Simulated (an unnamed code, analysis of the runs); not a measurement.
# linear La chain: one bond drawn out, part 3 of 5

How fast does the current decay across a gap in a linear La chain?

unnamed code; DFT revPBE, plane waves, PAW; relaxation of a chain's period (the session's first sound run).

So far, conductance of the junction (G₀): step 4 (the open system, stretch of the bond -0.2 Å, k-mesh 1×1×4) 3.86; step 5 (stretch of the bond 0.3 Å) 3.73.

**6. Landauer integrals**

This step: Landauer integrals over the computed T(E), interpolated linearly between its energies (analysis of the runs above).

Conductance and thermopower are moments of T(E) over the thermal window; sliding the window along E stands for a gate that leaves T(E) rigid.

This step gave:

| Property | Result |
| --- | --- |
| conductance at 300 K, interpolated from T(E) | 3.726 G₀ |
| thermopower at 300 K | -0.1922 μV/K |
| Lorenz number over L0 | 0.9966 |

T(E) held rigid; rough near sharp steps of T(E). Conductance at 300 K against shift of the leads' level:

shift of the leads' level (eV), log10 conductance at 300 K (G₀) and a bar from the least value:
```
    -1.10       -1.0 
    -1.00       -0.2 ##############
    -0.90        0.0 ##################
    -0.80        0.3 ######################
    -0.70        0.4 ########################
    -0.65        0.4 ########################
    -0.55        0.4 ########################
    -0.45        0.5 ##########################
    -0.35        0.5 ##########################
    -0.25        0.6 ###########################
    -0.15        0.6 ###########################
    -0.05        0.6 ###########################
     0.05        0.6 ###########################
     0.15        0.6 ###########################
     0.25        0.6 ###########################
     0.30        0.6 ###########################
     0.40        0.7 #############################
     0.50        0.7 #############################
     0.60        0.7 #############################
     0.70        0.7 ##############################
     0.80        0.7 ##############################
     0.90        0.7 ############################
     1.00        0.4 ########################
     1.10        0.0 ##################
     1.20        0.0 #################
     1.25        0.0 #################
     1.35        0.0 #################
     1.45        0.0 #################
     1.55        0.0 ##################
     1.65        0.2 #####################
```

T(E) held rigid; rough near sharp steps of T(E). Thermopower at 300 K against shift of the leads' level:

shift of the leads' level (eV), thermopower at 300 K (μV/K) and a bar from the least value:
```
    -1.10       -228 
    -1.00        -60 ##################
    -0.90        -49 ###################
    -0.80        -25 #####################
    -0.70         -7 #######################
    -0.65         -5 #######################
    -0.55        -10 #######################
    -0.45        -11 #######################
    -0.35         -4 #######################
    -0.25         -2 ########################
    -0.15         -1 ########################
    -0.05         -1 ########################
     0.05          0 ########################
     0.15          0 ########################
     0.25         -3 #######################
     0.30        -10 #######################
     0.40         -5 #######################
     0.50         -1 ########################
     0.60         -8 #######################
     0.70         -5 #######################
     0.80          6 ########################
     0.90         27 ###########################
     1.00         59 ##############################
     1.10         33 ###########################
     1.20          1 ########################
     1.25          0 ########################
     1.35          0 ########################
     1.45          0 ########################
     1.55         -8 #######################
     1.65        -54 ##################
```

The two levels move by half the bias each and T(E) is held rigid. The current from the zero-bias T(E) by bias:

```
bias (V)  current from the zero-bias T(E) (μA)
   0.000                                     0
   0.100                                  28.9
   0.200                                  57.7
   0.300                                  86.4
   0.400                                   115
   0.500                                   143
   0.600                                   172
   0.700                                   201
   0.800                                   232
   0.900                                   262
   1.000                                   292
   1.100                                   320
   1.200                                   349
   1.300                                   378
   1.400                                   408
   1.500                                   438
   1.600                                   468
   1.700                                   495
   1.800                                   519
   1.900                                   538
   2.000                                   553
```

By hand, Mott's formula: S = −(π²k²T/3e) d ln T/dE, and π²k²T/3e = 7.33 μV/K × eV at 300 K. The computed T is 3.71 at -0.075 eV and 3.73 at +0.065 eV, so d ln T/dE ≈ 0.0274 per eV and S ≈ -0.201 μV/K, against -0.192 from the integrals.

The thermopower is -0.192 μV/K. The Lorenz ratio is 1.00, where the Wiedemann-Franz law gives 1. Moving the level by up to 0.1 eV either way gives -0.89 to 0.20 μV/K.

**7. Transmission between the leads, stretch of the bond 0.7 Å, k-mesh 1×1×4**

This step: DFT revPBE, plane waves, PAW; transmission of a junction in a chain (unnamed code).

The bond is now opened by 0.7 Å, the other bonds kept.

The cell differs from the one that the last finished run ended in (c 36.282 → 36.682 Å).

Contents of input.yaml:

```yaml
crystal:
  lattice:
    - [7.5, 0.0, 0.0]
    - [0.0, 7.5, 0.0]
    - [0.0, 0.0, 36.6817707276]
  atoms:
    - { symbol: La, position: [0.5, 0.5, 0.0] }
    - { symbol: La, position: [0.5, 0.5, 0.081743079] }
    - { symbol: La, position: [0.5, 0.5, 0.163486159] }
    - { symbol: La, position: [0.5, 0.5, 0.245229238] }
    - { symbol: La, position: [0.5, 0.5, 0.326972317] }
    - { symbol: La, position: [0.5, 0.5, 0.408715397] }
    - { symbol: La, position: [0.5, 0.5, 0.509541524] }
    - { symbol: La, position: [0.5, 0.5, 0.591284603] }
    - { symbol: La, position: [0.5, 0.5, 0.673027683] }
    - { symbol: La, position: [0.5, 0.5, 0.754770762] }
    - { symbol: La, position: [0.5, 0.5, 0.836513841] }
    - { symbol: La, position: [0.5, 0.5, 0.918256921] }
kpoints:
  mp_grid: { grid: [1, 1, 4] }
scf:
  occupations: { method: fermi_dirac, width: 0.05 }
hamiltonian:
  xc: revpbe
output:
  transmission:
    e_range: [-2, 2]
    de: 0.035
    kmesh: [1, 1]
    reduced_basis: true
    leads: [[11, 0]]
  dos: { projected: true, e_range: [-4, 3] }
  write_potential: true
  write_density: true
  volumetric_format: npy
```

Command:

```bash
$ dft run input.yaml --threads 4 --pin off --max-ram 8192MiB --backend cpu --events-out ev --progress --plain --runs-dir out
```

Numbers of over 12 decimals in the logs are rounded to 6 here.

The program printed:

```text
[...]
Crystal: 12 atoms, lattice volume = 2063.350 Å³
Basis set: ecut = 420 eV, 40251 PW (Γ)
Bands: 80, of which v1, the nominal top of the filled ones, is band 66 counted from 1 (65 counted from 0)
Symmetry: 16 space group operations
[...]
k-points: 3 of 4
[...]
basis      : 497 plane waves across, 46 finite elements along
  points     : 1, standing for a mesh of 1 x 1
[...]
filled         : 5.6 meV over the level at which it is neutral
    channels       : 4.000000e0 a spin
[...]
junction   : crystal 0 to crystal 0, -1.50 to 32.18 Å
    transmission   : 2.878598e0 a spin
[...]
conductance    : 3.9510e14 S/m² at 300 K (3.9501e14 on every other energy)
[...]
resistance     : 7.1609e-4 Ω µm² beyond half of each lead's own
[key lines of the parts left out:]
SCF converged after 14 iterations
Free energy (F): -75060.035033 eV
Fermi energy:    0.173613 eV
```

Run time: 1.8 min. Hardware: 4 threads of Arm Neoverse V2, shared host; peak memory 3.6 GiB; 6.3 min of CPU time.

Transmission, one spin against energy, zero at the Fermi level:

energy (eV), transmission, one spin and a bar:
```
   -2.000       0.00 
   -1.790       0.00 
   -1.615       0.00 
   -1.405       0.00 
   -1.195       0.00 
   -0.985       0.45 ###
   -0.810       1.03 ######
   -0.600       1.54 #########
   -0.390       2.09 #############
   -0.215       2.58 ################
   -0.005       2.88 ##################
    0.205       2.78 #################
    0.415       3.57 ######################
    0.590       3.80 #######################
    0.695       4.92 ##############################
    0.800       3.70 #######################
    1.010       1.01 ######
    1.150       2.46 ###############
    1.185       0.75 #####
    1.395       0.62 ####
    1.605       0.24 #
    1.710       1.65 ##########
    1.815       1.18 #######
```

The conductance is 2.87 G₀, with 4 channels a spin open in the lead. The conductance is 0.77 times that of the last run that gave one. The lead's Hamiltonian steps by 11.6 meV, which the program lets pass, though it counts in the error estimate.

**8. Transmission between the leads, stretch of the bond 1.2 Å, k-mesh 1×1×4**

The bond is now opened by 1.2 Å, the other bonds kept.

The cell differs from the one that the last finished run ended in (c 36.682 → 37.182 Å).

input.yaml, the sections that differ from step 7:

```yaml
crystal:
  lattice:
    - [7.5, 0.0, 0.0]
    - [0.0, 7.5, 0.0]
    - [0.0, 0.0, 37.1817707276]
  atoms:
    - { symbol: La, position: [0.5, 0.5, 0.0] }
    - { symbol: La, position: [0.5, 0.5, 0.080643843] }
    - { symbol: La, position: [0.5, 0.5, 0.161287687] }
    - { symbol: La, position: [0.5, 0.5, 0.24193153] }
    - { symbol: La, position: [0.5, 0.5, 0.322575373] }
    - { symbol: La, position: [0.5, 0.5, 0.403219217] }
    - { symbol: La, position: [0.5, 0.5, 0.51613694] }
    - { symbol: La, position: [0.5, 0.5, 0.596780783] }
    - { symbol: La, position: [0.5, 0.5, 0.677424627] }
    - { symbol: La, position: [0.5, 0.5, 0.75806847] }
    - { symbol: La, position: [0.5, 0.5, 0.838712313] }
    - { symbol: La, position: [0.5, 0.5, 0.919356157] }
# kpoints, scf, hamiltonian, output: as in step 7
```

The program printed:

```text
[...]
Crystal: 12 atoms, lattice volume = 2091.475 Å³
Basis set: ecut = 420 eV, 40925 PW (Γ)
Bands: 80, of which v1, the nominal top of the filled ones, is band 66 counted from 1 (65 counted from 0)
Symmetry: 16 space group operations
[...]
k-points: 3 of 4
[...]
basis      : 497 plane waves across, 47 finite elements along
  points     : 1, standing for a mesh of 1 x 1
[...]
filled         : 4.9 meV over the level at which it is neutral
    channels       : 4.000000e0 a spin
[...]
junction   : crystal 0 to crystal 0, -1.50 to 32.68 Å
    transmission   : 1.857952e0 a spin
[...]
conductance    : 2.5479e14 S/m² at 300 K (2.5473e14 on every other energy)
[...]
resistance     : 2.1098e-3 Ω µm² beyond half of each lead's own
[key lines of the parts left out:]
SCF converged after 14 iterations
Free energy (F): -75059.834240 eV
Fermi energy:    0.133388 eV
```

Elapsed: 93 s, on 4 threads; peak memory 3.6 GiB.

Transmission, one spin against energy, zero at the Fermi level:

energy (eV), transmission, one spin and a bar:
```
    -2.00       0.00 
    -1.90       0.00 
    -1.79       0.00 
    -1.69       0.00 
    -1.58       0.00 
    -1.48       0.00 
    -1.37       0.00 
    -1.23       0.00 
    -1.12       0.00 
    -1.02       0.33 ###
    -0.92       0.62 #####
    -0.81       0.81 ######
    -0.70       1.00 ########
    -0.60       1.09 #########
    -0.49       1.14 #########
    -0.39       1.30 ##########
    -0.28       1.48 ############
    -0.18       1.68 #############
    -0.07       1.82 ##############
    -0.01       1.86 ###############
     0.07       1.85 ###############
     0.17       1.80 ##############
     0.28       1.72 ##############
     0.38       2.36 ###################
     0.48       2.29 ##################
     0.59       2.44 ###################
     0.69       3.78 ##############################
     0.80       1.18 #########
     0.91       1.55 ############
     0.94       1.85 ###############
     1.01       0.24 ##
     1.11       0.07 #
     1.22       0.00 
     1.36       0.00 
     1.47       0.03 
     1.57       0.26 ##
     1.68       0.83 #######
     1.71       1.60 #############
     1.78       1.14 #########
     1.89       1.02 ########
     1.99       1.01 ########
```

The conductance is 1.85 G₀, with 4 channels a spin open in the lead. The conductance is 0.64 times that of the last run that gave one. The lead's Hamiltonian steps by 16.1 meV, which the program lets pass, though it counts in the error estimate.

**9. Transmission between the leads, stretch of the bond 1.8 Å, k-mesh 1×1×4**

The bond is now opened by 1.8 Å, the other bonds kept.

The cell differs from the one that the last finished run ended in (c 37.182 → 37.782 Å).

Contents of input.yaml:

```yaml
crystal:
  lattice:
    - [7.5, 0.0, 0.0]
    - [0.0, 7.5, 0.0]
    - [0.0, 0.0, 37.7817707276]
  atoms:
    - { symbol: La, position: [0.5, 0.5, 0.0] }
    - { symbol: La, position: [0.5, 0.5, 0.079363165] }
    - { symbol: La, position: [0.5, 0.5, 0.158726329] }
    - { symbol: La, position: [0.5, 0.5, 0.238089494] }
    - { symbol: La, position: [0.5, 0.5, 0.317452659] }
    - { symbol: La, position: [0.5, 0.5, 0.396815824] }
    - { symbol: La, position: [0.5, 0.5, 0.523821012] }
    - { symbol: La, position: [0.5, 0.5, 0.603184176] }
    - { symbol: La, position: [0.5, 0.5, 0.682547341] }
    - { symbol: La, position: [0.5, 0.5, 0.761910506] }
    - { symbol: La, position: [0.5, 0.5, 0.841273671] }
    - { symbol: La, position: [0.5, 0.5, 0.920636835] }
kpoints:
  mp_grid: { grid: [1, 1, 4] }
scf:
  occupations: { method: fermi_dirac, width: 0.05 }
hamiltonian:
  xc: revpbe
output:
  transmission:
    e_range: [-2, 2]
    de: 0.035
    kmesh: [1, 1]
    reduced_basis: true
    leads: [[11, 0]]
  dos: { projected: true, e_range: [-4, 3] }
  write_potential: true
  write_density: true
  volumetric_format: npy
  elf: true
```

The program printed:

```text
[...]
Crystal: 12 atoms, lattice volume = 2125.225 Å³
Basis set: ecut = 420 eV, 41615 PW (Γ)
Bands: 80, of which v1, the nominal top of the filled ones, is band 66 counted from 1 (65 counted from 0)
Symmetry: 16 space group operations
[...]
k-points: 3 of 4
[...]
basis      : 497 plane waves across, 47 finite elements along
  points     : 1, standing for a mesh of 1 x 1
[...]
filled         : 1.8 meV over the level at which it is neutral
    channels       : 4.000000e0 a spin
[...]
junction   : crystal 0 to crystal 0, -1.50 to 33.28 Å
    transmission   : 1.238401e0 a spin
[...]
conductance    : 1.7060e14 S/m² at 300 K (1.7061e14 on every other energy)
[...]
resistance     : 4.0466e-3 Ω µm² beyond half of each lead's own
[key lines of the parts left out:]
SCF converged after 14 iterations
Free energy (F): -75059.579460 eV
Fermi energy:    0.077975 eV
```

It took 91 s on 4 threads; peak memory 3.7 GiB.

The transmission, one spin by energy, zero at the Fermi level:

energy (eV), transmission, one spin and a bar:
```
    -2.00       0.00 
    -1.90       0.00 
    -1.79       0.00 
    -1.69       0.00 
    -1.58       0.00 
    -1.48       0.00 
    -1.37       0.00 
    -1.23       0.00 
    -1.12       0.00 
    -1.02       0.90 #########
    -0.92       0.91 #########
    -0.81       0.95 ##########
    -0.70       1.00 ##########
    -0.60       1.03 ###########
    -0.49       1.05 ###########
    -0.39       1.09 ###########
    -0.28       1.15 ############
    -0.18       1.21 ############
    -0.07       1.23 #############
    -0.01       1.24 #############
     0.07       1.24 #############
     0.17       1.24 #############
     0.28       1.22 ############
     0.38       1.57 ################
     0.48       1.50 ###############
     0.59       1.54 ################
     0.69       2.94 ##############################
     0.77       1.96 ####################
     0.80       1.27 #############
     0.91       1.46 ###############
     1.01       0.53 #####
     1.11       0.41 ####
     1.22       0.42 ####
     1.36       0.48 #####
     1.47       0.64 ######
     1.57       0.97 ##########
     1.68       1.34 ##############
     1.78       0.82 ########
     1.89       0.75 ########
     1.99       0.76 ########
```

The conductance is 1.24 G₀, with 4 channels a spin open in the lead. The conductance is 0.67 times that of the last run that gave one. The lead's Hamiltonian steps by 17.3 meV, which the program lets pass, though it counts in the error estimate.

**10. Conductance and thermopower from T(E)**

This step: Landauer integrals over the computed T(E), interpolated linearly between its energies (analysis of the runs above).

This step gave:

- conductance at 300 K, interpolated from T(E): 1.239 G₀
- thermopower at 300 K: -0.3681 μV/K
- Lorenz number over L0: 0.9978

T(E) held rigid; rough near sharp steps of T(E). The conductance at 300 K by shift of the leads' level:

```
shift of the leads' level (eV)  conductance at 300 K (G₀)
                         -1.20                    0.00684
                         -1.10                      0.234
                         -1.05                      0.622
                         -0.95                      0.892
                         -0.90                      0.912
                         -0.80                      0.955
                         -0.75                      0.978
                         -0.65                       1.02
                         -0.60                       1.03
                         -0.50                       1.05
                         -0.45                       1.07
                         -0.35                       1.11
                         -0.30                       1.14
                         -0.20                       1.20
                         -0.10                       1.23
                         -0.05                       1.23
                          0.05                       1.24
                          0.10                       1.24
                          0.20                       1.24
                          0.25                       1.24
                          0.35                       1.38
                          0.40                       1.51
                          0.50                       1.51
                          0.55                       1.54
                          0.65                       2.02
                          0.75                       1.81
                          0.80                       1.29
                          0.90                      0.903
                          0.95                      0.798
                          1.05                      0.475
                          1.10                      0.425
                          1.20                      0.421
                          1.25                      0.437
                          1.35                      0.485
                          1.40                      0.532
                          1.50                      0.758
                          1.55                      0.894
                          1.65                       1.08
```

T(E) held rigid; rough near sharp steps of T(E). The thermopower at 300 K by shift of the leads' level:

shift of the leads' level (eV), thermopower at 300 K (μV/K) and a bar from the least value:
```
    -1.20       -499 
    -1.05        -74 ########################
    -0.95         -6 ############################
    -0.80         -3 ############################
    -0.65         -2 ############################
    -0.50         -2 ############################
    -0.40         -3 ############################
    -0.25         -4 ############################
    -0.10         -1 ############################
     0.00          0 ############################
     0.15          0 ############################
     0.30         -8 ############################
     0.45          0 ############################
     0.55         -8 ############################
     0.70          9 #############################
     0.85         30 ##############################
     0.95         31 ##############################
     1.10         10 #############################
     1.25         -6 ############################
     1.40        -19 ###########################
     1.50        -26 ###########################
     1.65         -7 ############################
```

The two levels move by half the bias each and T(E) is held rigid. The current from the zero-bias T(E) by bias:

```
bias (V)  current from the zero-bias T(E) (μA)
   0.000                                     0
   0.100                                  9.60
   0.200                                  19.2
   0.300                                  28.7
   0.400                                  38.2
   0.500                                  47.6
   0.600                                  56.9
   0.700                                  66.3
   0.800                                  76.2
   0.900                                  86.3
   1.000                                  96.3
   1.100                                   106
   1.200                                   116
   1.300                                   128
   1.400                                   140
   1.500                                   151
   1.600                                   161
   1.700                                   169
   1.800                                   176
   1.900                                   183
   2.000                                   189
```

The thermopower is -0.368 μV/K. The Lorenz ratio is 1.00, where the Wiedemann-Franz law gives 1. Moving the level by up to 0.1 eV either way gives -1.0 to -0.019 μV/K.

[end of part 3 of 5]

[Logs are printed without paths, hosts, clocks, repeated set-up lines and the standing remarks that a program may print on its own settings, such as how far it seeks lower states.]

[Hosts, paths, dates, database ids (printed as entryN), source tags and the programs' standing remarks are cut or masked in the printed files.]
